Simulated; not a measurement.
# The gap of Al5GaP6 (zincblende [001] superlattice): a ladder of methods and an error budget, part 2 of 2

Aim: a best estimate of the quasiparticle gap of Al5GaP6 (zincblende [001] superlattice), with each correction and its cost laid out.

Density functionals, hybrids, G0W0, plane waves, PAW. Known limits of the many-body steps: not at the basis limit; no spin-orbit coupling; coarse k mesh.

So far. Step 3 (PBEsol bands): The gap is direct, at Γ. Step 4 (PBEsol+SOC): The gap stands −0.02 eV against PBEsol.

## (5) HSE06

The screened hybrid is the usual rung above semilocal functionals: a quarter of exact exchange, cut off beyond a few ångström.

This step: DFT, HSE06, plane waves, PAW; PAW set soft_1.

Input file input.yaml:

```yaml
crystal:
  lattice:
    - [3.8672889791, 0.0, 0.0]
    - [0.0, 3.8672899661, 0.0]
    - [0.0, 0.0, 16.3767280528]
  atoms:
    - { symbol: Ga, position: [0.0, 0.0, 0.0416550685] }
    - { symbol: P, position: [0.5, 0.0, 0.1246130322] }
    - { symbol: Al, position: [0.5, 0.5, 0.2077686445] }
    - { symbol: P, position: [0.0, 0.5, 0.2911913657] }
    - { symbol: Al, position: [0.0, 0.0, 0.3746771601] }
    - { symbol: P, position: [0.5, 0.0, 0.4581695879] }
    - { symbol: Al, position: [0.5, 0.5, 0.5416552581] }
    - { symbol: P, position: [0.0, 0.5, 0.625140945] }
    - { symbol: Al, position: [0.0, 0.0, 0.7086332974] }
    - { symbol: P, position: [0.5, 0.0, 0.7921190577] }
    - { symbol: Al, position: [0.5, 0.5, 0.875541765] }
    - { symbol: P, position: [0.0, 0.5, 0.9586972305] }
kpoints:
  mp_grid: { grid: [4, 4, 2] }
  band_path:
    path:
      - [0.0, 0.0, 0.0]
      - [0.0, 0.5, 0.0]
      - [0.5, 0.5, 0.0]
      - [0.0, 0.0, 0.5]
      - [0.0, 0.5, 0.5]
      - [0.5, 0.5, 0.5]
    npoints: 1
hamiltonian:
  xc: hse06
  pseudopotentials: { kind: paw, paw: { folder: soft_1 } }
scf:
  occupations: { method: fixed }
  n_extra_bands: 8
output:
  eigenvalues: true
  write_density: true
  write_potential: true
  elf: true
  volumetric_format: npy
```

The run is started by

```bash
dft run input.yaml --threads 3 --pin off --max-ram 92160MiB --backend cuda --events-out ev --progress --plain --runs-dir out --devices 1 --max-vram 13GiB
```

Numbers of over 12 decimals in the logs are rounded to 6 here.

What it wrote:

```text
[...]
GPUs: using 1 of 1 available (devices: 1).
[...]
davidson cushion auto → on  (no smearing: the cushion is to keep the highest requested band from converging to the state above it; pin scf.eigensolver.cushion to override)
[...]
GPU FFT provider: cuFFT
GPU libraries: cuBLAS 13.8.2, cuFFT 12.4.0, cuSOLVER 12.3.4
Crystal: 12 atoms, lattice volume = 244.929 Å³
Basis set: ecut = 420 eV, 4831 PW (Γ)
[...]
E sigma→0 (E₀):  -11017.685707 eV
Fermi energy:    4.882312 eV
[...]
--- Band table (eV; the first three rows and the last of 12) ---
  k-point 0: bands = [... 25 lower, 4.0692, 4.8728, 4.8728, 4.8823, 7.1396, 7.6366, 7.8524, 7.9839, ... 4 higher]
  k-point 1: bands = [... 25 lower, 4.5182, 4.5182, 4.6878, 4.6878, 7.2204, 7.4003, 8.0430, 8.2203, ... 4 higher]
  k-point 2: bands = [... 25 lower, 4.1649, 4.2729, 4.3144, 4.6904, 8.0016, 8.5074, 8.6662, 8.8367, ... 4 higher]
  k-point 11: bands = [... 25 lower, 2.2397, 2.2397, 2.2761, 2.2761, 7.5873, 7.5873, 7.7792, 7.7792, ... 4 higher]
[key lines of the parts left out:]
Free energy (F): -11017.685707 eV
```

Wall time 35 s (1 × NVIDIA H100 80GB HBM3 (shared by 6 runs) with 3 threads of AMD EPYC 7R13 (Zen 3), shared host); peak memory 1.7 GiB.

Numbers from this step:

```yaml
gap: 2.252 eV
valence_top_at: Γ
conduction_bottom_at: M
least_direct_gap: 2.257 eV
```

The gap stands +0.81 eV against PBEsol, and the conduction bottom moves to (0.500, 0.500, 0.000).

## (6) G0W0, 4×4×2 mesh, 258 empty bands, screening to 60 eV, PAW set soft_1 files

G0W0 replaces the xc potential by the self-energy, built once from these orbitals. Only a window of levels is corrected, while the sums run over the empty bands that the input names. This step takes PAW set soft_1 files.

This step: G0W0 on PBEsol, plane waves, PAW; PAW set soft_1.

input.yaml, as its differences from that of step 5:

```diff
@@ -20,22 +20,12 @@
   mp_grid: { grid: [4, 4, 2] }
-  band_path:
-    path:
-      - [0.0, 0.0, 0.0]
-      - [0.0, 0.5, 0.0]
-      - [0.5, 0.5, 0.0]
-      - [0.0, 0.0, 0.5]
-      - [0.0, 0.5, 0.5]
-      - [0.5, 0.5, 0.5]
-    npoints: 1
 hamiltonian:
-  xc: hse06
-  pseudopotentials: { kind: paw, paw: { folder: soft_1 } }
+  xc: pbesol
+  pseudopotentials: { kind: paw, paw: { folder: soft_1 }, xc_functional: pbe }
 scf:
   occupations: { method: fixed }
-  n_extra_bands: 8
-output:
-  eigenvalues: true
-  write_density: true
-  write_potential: true
-  elf: true
-  volumetric_format: npy
+gw:
+  n_empty_bands: 258
+  ecut_chi: 60
+  qp_bands: [v4, c4]
+  qp_kpoints: band_edges
+  screening: { model: contour_deformation }
```

What it wrote:

```text
[...]
GPUs: using 1 of 1 available (devices: 1).
[...]
GPU FFT provider: cuFFT
GPU libraries: cuBLAS 13.8.2, cuFFT 12.4.0, cuSOLVER 12.3.4
Crystal: 12 atoms, lattice volume = 244.929 Å³
Basis set: ecut = 420 eV, 4831 PW (Γ)
Bands: 41, of which v1, the nominal top of the filled ones, is band 29 counted from 1 (28 counted from 0)
Symmetry: 8 space group operations
[...]
k-points: 12 of 32
[...]
0    33      7.5076    -6.3397    -3.7360   -10.5614  0.7850     7.9959     7.9933  root
[...]
11    30      7.1666    -5.7234    -3.5542    -9.6358  0.7876     7.5261     7.5248  root
    11    31      7.1666    -5.7234    -3.5542    -9.6358  0.7876     7.5261     7.5248  root
    11    32      7.3596    -6.0815    -3.5769   -10.0071  0.7881     7.7095     7.7083  root
    11    33      7.3596    -6.0815    -3.5769   -10.0071  0.7881     7.7095     7.7083  root
[key lines of the parts left out:]
SCF converged after 9 iterations
Free energy (F): -10812.515150 eV
Fermi energy:    5.294441 eV
```

Wall time 21 s (1 × NVIDIA H100 80GB HBM3 (shared by 6 runs) with 3 threads); peak memory 1.5 GiB; 25 s of CPU time.

Numbers from this step:

```
bands summed                                 : 287
RPA ε∞ on this mesh (eigenvalues)            : 8.320, 10.15, 10.15
plane waves in the screening matrix          : 281
G0W0 gap on the mesh                         : 1.989 eV
k of the valence top                         : 0, 0, 0
k of the conduction bottom                   : -0.5, -0.5, 0
starting gap on the mesh                     : 1.427 eV
least direct G0W0 gap on the computed points : 1.999 eV
```

The gap on the mesh goes from 1.43 eV to 1.99 eV, a correction of +0.56 eV. Between the two edge states, bare exchange in place of the xc potential would open the gap by 5.60 eV, and correlation takes back 5.05 eV.

## (7) G0W0, 4×4×2 mesh, 1021 empty bands, screening to 150 eV, PAW set soft_1 files

Bands and screening cutoff are moved together, since each hides the error of the other.

input.yaml, as its differences from that of step 6:

```diff
@@ -26,4 +26,4 @@
 gw:
-  n_empty_bands: 258
-  ecut_chi: 60
+  n_empty_bands: 1021
+  ecut_chi: 150.0
   qp_bands: [v4, c4]
```

What it wrote:

```text
[...]
GPUs: using 1 of 1 available (devices: 1).
[...]
GPU FFT provider: cuFFT
GPU libraries: cuBLAS 13.8.2, cuFFT 12.4.0, cuSOLVER 12.3.4
Crystal: 12 atoms, lattice volume = 244.929 Å³
Basis set: ecut = 420 eV, 4831 PW (Γ)
Bands: 41, of which v1, the nominal top of the filled ones, is band 29 counted from 1 (28 counted from 0)
Symmetry: 8 space group operations
[...]
k-points: 12 of 32
[...]
GPU buffer pool allocated for 87480 grid points (all kernels)
[...]
SCF iter   1: F=—  HF=-10814.279799 eV  |F-HF|=—  |Δ(HF+E_count)|=         —  Δρ=4.50e-2  dr2=5.62e0  ethr=3.10e-3  ⟨swp⟩=5.9  Hψ=2079  notcnv=0  defer=102
[...]
SCF iter   9: F=-10812.515150 eV  HF=-10812.515150 eV  |F-HF|=6.13e-10  |Δ(HF+E_count)|=   2.02e-7  Δρ=1.98e-6  dr2=1.33e-8  ethr=1.72e-10  ⟨swp⟩=16.2  Hψ=2865  notcnv=0
SCF 1 converged in 9 iterations: F = -10812.515150 eV  dr2 = 1.33e-8
[...]
G₀W₀ screening: q 1/12
[... further progress lines ...]
SCF converged after 9 iterations
Free energy (F): -10812.515150 eV
[...]
Internal energy: -10812.515150 eV  (E = F + TS)
E sigma→0 (E₀):  -10812.515150 eV
Fermi energy:    5.294441 eV
[...]
--- Band table (eV; the first three rows and the last of 12) ---
  k-point 0: bands = [... 25 lower, 4.5373, 5.2835, 5.2944, 5.2944, 6.7213, 7.1691, 7.4023, 7.5076, ... 8 higher]
  k-point 1: bands = [... 25 lower, 4.9573, 4.9573, 5.1158, 5.1158, 6.7899, 6.9752, 7.5400, 7.7377, ... 8 higher]
  k-point 2: bands = [... 25 lower, 4.6339, 4.7158, 4.7545, 5.1272, 7.5283, 7.9709, 8.1572, 8.3049, ... 8 higher]
  k-point 11: bands = [... 25 lower, 2.8282, 2.8285, 2.8700, 2.8700, 7.1666, 7.1666, 7.3596, 7.3596, ... 8 higher]
[...]
bands read: the sum over 1050 bands ends inside a degenerate multiplet in 1 slot, whose members it reads at an even weight; the widest, k=0: bands 1050 to 1051 (counted from 1) at 1/2 each
[...]
0    26      4.5373   -15.7860     1.5903   -13.5115  0.7550     3.8471     3.8530  root
     0    27      5.2835   -15.7955     1.1365   -14.0115  0.7627     4.6320     4.6361  root
     0    28      5.2944   -16.1146     1.3196   -14.1233  0.7606     4.6179     4.6227  root
     0    29      5.2944   -16.1146     1.3196   -14.1233  0.7606     4.6179     4.6227  root
     0    30      6.7213    -5.4581    -3.7981    -9.4180  0.7881     6.8832     6.8829  root
     0    31      7.1691    -6.2893    -3.9191   -10.4315  0.7841     7.3927     7.3922  root
     0    32      7.4023    -6.1864    -3.9236   -10.3091  0.7850     7.6018     7.6014  root
     0    33      7.5076    -6.3397    -3.9669   -10.5614  0.7832     7.7631     7.7624  root
     1    26      4.9573   -15.7218     1.4278   -13.6038  0.7580     4.2616     4.2671  root
     1    27      4.9573   -15.7218     1.4278   -13.6038  0.7580     4.2616     4.2671  root
     1    28      5.1158   -16.1038     1.3693   -14.0739  0.7598     4.4505     4.4552  root
     1    29      5.1158   -16.1038     1.3693   -14.0739  0.7598     4.4505     4.4552  root
     1    30      6.7899    -5.4696    -3.8234    -9.4737  0.7869     6.9710     6.9706  root
     1    31      6.9752    -5.8484    -3.8400    -9.8541  0.7876     7.1412     7.1408  root
     1    32      7.5400    -6.9785    -4.0144   -11.2464  0.7821     7.7941     7.7934  root
     1    33      7.7377    -5.9110    -4.0160   -10.1879  0.7828     7.9993     7.9986  root
     2    26      4.6339   -15.9476     1.5772   -13.6819  0.7555     3.9395     3.9453  root
     2    27      4.7158   -15.7120     1.3554   -13.6913  0.7586     4.0456     4.0506  root
     2    28      4.7545   -15.8003     1.3456   -13.7947  0.7590     4.0897     4.0945  root
     2    29      5.1272   -16.1734     1.4018   -14.0947  0.7590     4.4454     4.4504  root
     2    30      7.5283    -5.9885    -3.9899   -10.1934  0.7838     7.7439     7.7434  root
     2    31      7.9709    -7.4448    -4.0983   -11.8128  0.7787     8.2414     8.2406  root
     2    32      8.1572    -6.0358    -4.1428   -10.4202  0.7788     8.3996     8.3989  root
     2    33      8.3049    -6.7206    -4.1504   -11.1338  0.7775     8.5686     8.5677  root
[...]
11    26      2.8282   -15.2162     2.0825   -12.4468  0.7387     2.1320     2.1413  root
    11    27      2.8285   -15.4286     2.1788   -12.5223  0.7368     2.0905     2.1011  root
    11    28      2.8700   -15.1727     2.0949   -12.3688  0.7385     2.1515     2.1611  root
    11    29      2.8700   -15.1727     2.0949   -12.3688  0.7385     2.1515     2.1611  root
    11    30      7.1666    -5.7234    -3.7650    -9.6358  0.7859     7.3142     7.3139  root
    11    31      7.1666    -5.7234    -3.7650    -9.6358  0.7859     7.3142     7.3139  root
    11    32      7.3596    -6.0815    -3.7890   -10.0071  0.7864     7.4964     7.4961  root
    11    33      7.3596    -6.0815    -3.7890   -10.0071  0.7864     7.4964     7.4961  root
```

The job ended after 54 s (1 × NVIDIA H100 80GB HBM3 (shared by 6 runs) with 3 threads; peak memory 4.2 GiB; 94 s of CPU time).

This step gave:

- bands summed: 1050
- RPA ε∞ on this mesh (eigenvalues): 8.268, 10.09, 10.09
- plane waves in the screening matrix: 1021
- q-points in the mesh: 32
- G0W0 gap on the mesh: 2.233 eV
- k of the valence top: 0, 0, 0
- k of the conduction bottom: -0.5, -0.5, 0
- starting gap on the mesh: 1.427 eV
- Z at the valence top: 0.7627
- Z at the conduction bottom: 0.7906
- least direct G0W0 gap on the computed points: 2.247 eV

Against the run with 4×4×2 mesh, 258 empty bands, screening to 60 eV, PAW set soft_1 files, the gap moves by +0.24 eV.

Limits: finite bands, cutoff and mesh; no spin-orbit coupling; coarse k mesh. v1 is the top filled band, c1 the lowest empty one. The levels before and after the correction (eV, zero at the valence-band top of each column):

|  | conduction bottom | valence top |
| --- | --- | --- |
| Kohn-Sham | 1.43 | 0.00 |
| G0W0 | 2.23 | 0.00 |

|  | level | occupation | energy (eV) |
| --- | --- | --- | --- |
| Kohn-Sham | Γ v3 | 2 | -0.011 |
| Kohn-Sham | Γ v2-v1 | 2 | 0.000 |
| Kohn-Sham | Γ c1 | 0 | 1.427 |
| Kohn-Sham | Γ c2 | 0 | 1.875 |
| Kohn-Sham | Γ c3 | 0 | 2.108 |
| Kohn-Sham | (-0.5 -0.5 0) v3-v2 | 2 | -2.219 |
| Kohn-Sham | (-0.5 -0.5 0) v1 | 2 | -2.203 |
| Kohn-Sham | (-0.5 -0.5 0) c1-c2 | 0 | 1.431 |
| Kohn-Sham | (-0.5 -0.5 0) c3 | 0 | 2.066 |
| G0W0 | Γ v3 | 2 | 0.000 |
| G0W0 | Γ v2-v1 | 2 | -0.013 |
| G0W0 | Γ c1 | 0 | 2.247 |
| G0W0 | Γ c2 | 0 | 2.756 |
| G0W0 | Γ c3 | 0 | 2.965 |
| G0W0 | (-0.5 -0.5 0) v3-v2 | 2 | -2.277 |
| G0W0 | (-0.5 -0.5 0) v1 | 2 | -2.276 |
| G0W0 | (-0.5 -0.5 0) c1-c2 | 0 | 2.233 |
| G0W0 | (-0.5 -0.5 0) c3 | 0 | 2.969 |

How the two edges are built up, in eV (the quasiparticle level is the starting level plus Σx plus Σc less Vxc):

| run | edge | start | Σx | Σc | Vxc | Z | QP |
| --- | --- | --- | --- | --- | --- | --- | --- |
| 287 bands | valence top | 5.28 | -15.80 | 1.57 | -14.01 | 0.77 | 5.07 |
| 287 bands | conduction bottom | 6.72 | -5.59 | -3.48 | -9.41 | 0.79 | 7.06 |
| 1050 bands | valence top | 5.28 | -15.80 | 1.14 | -14.01 | 0.76 | 4.64 |
| 1050 bands | conduction bottom | 6.72 | -5.59 | -3.67 | -9.41 | 0.79 | 6.87 |

## (8) The ladder

Times are wall times on 1 × NVIDIA H100 80GB HBM3 (shared by 6 runs) with 3 threads of AMD EPYC 7R13 (Zen 3), shared host, good to a factor of about two. G0W0 rows are gaps on the mesh, lowered by the amount that the mesh misses the start's edges, a rough step that assumes the same correction there.

| level | gap (eV) | least direct gap (eV) | time |
| --- | --- | --- | --- |
| PBEsol | 1.44 | 1.44 | 12 s |
| PBEsol+SOC | 1.42 | 1.42 | 12 s |
| HSE06 | 2.25 | 2.26 | 35 s |
| G0W0@PBEsol (258 empty bands) | 1.99 | - | 21 s |
| G0W0@PBEsol (1021 empty bands) | 2.23 | - | 54 s |

## (9) Adding up the best estimate

| term | eV | running total (eV) |
| --- | --- | --- |
| G0W0 on the mesh, top rung | 2.233 | 2.233 |
| to the limit, by a line in one over the bands through the two top rungs | +0.092 | 2.325 |
| spin-orbit change, from PBEsol | −0.022 | 2.303 |

## (10) Results

| Property | Result |
| --- | --- |
| PBEsol gap | 1.44 eV, direct |
| HSE06 | 2.25 eV |
| G0W0, top rung on the mesh | 2.23 eV |
| best estimate, G0W0@PBEsol with spin-orbit change | 2.30 eV |
| GW settings of the top rung | 4×4×2 mesh, 1021 empty bands, screening to 150 eV, PAW set soft_1 files |
| known limits | one-shot GW, static lattice; one k mesh, untested; coarse k mesh |

**Reading.** The best estimate for G0W0@PBEsol is 2.30 eV, direct by PBEsol+SOC, against 1.42 eV at the start (both with spin-orbit coupling). The limit rests on the two highest rungs, unchecked by another pair. Among the functionals HSE06 comes nearest: −0.07 eV from the estimate without its spin-orbit term (2.32 eV). All runs took 2.6 min, 49 % of it in G0W0. The 4×4×2 mesh is coarse for this cell (its supercell is 15 Å along the shortest edge). The RPA ε∞ on it, from the PBEsol start, is 8.27 and 10.09; such meshes misread the long-range screening, most where the gap is narrow.

[Paths, hosts, dates, memory and timing lines, banners, echoed tables and standing remarks are left out of the program output.]

[Logs are printed without paths, hosts, clocks, repeated set-up lines and the standing remarks that a program may print on its own settings, such as how far it seeks lower states.]

[Runs of the session that timed out or met a known fault of the program may be left out.]

[Cells called generated may have been cut or substituted from an entry of the Crystallography Open Database or the Materials Project.]

[Hosts, paths, dates, database ids (printed as entryN), source tags and the programs' standing remarks are cut or masked in the printed files.]
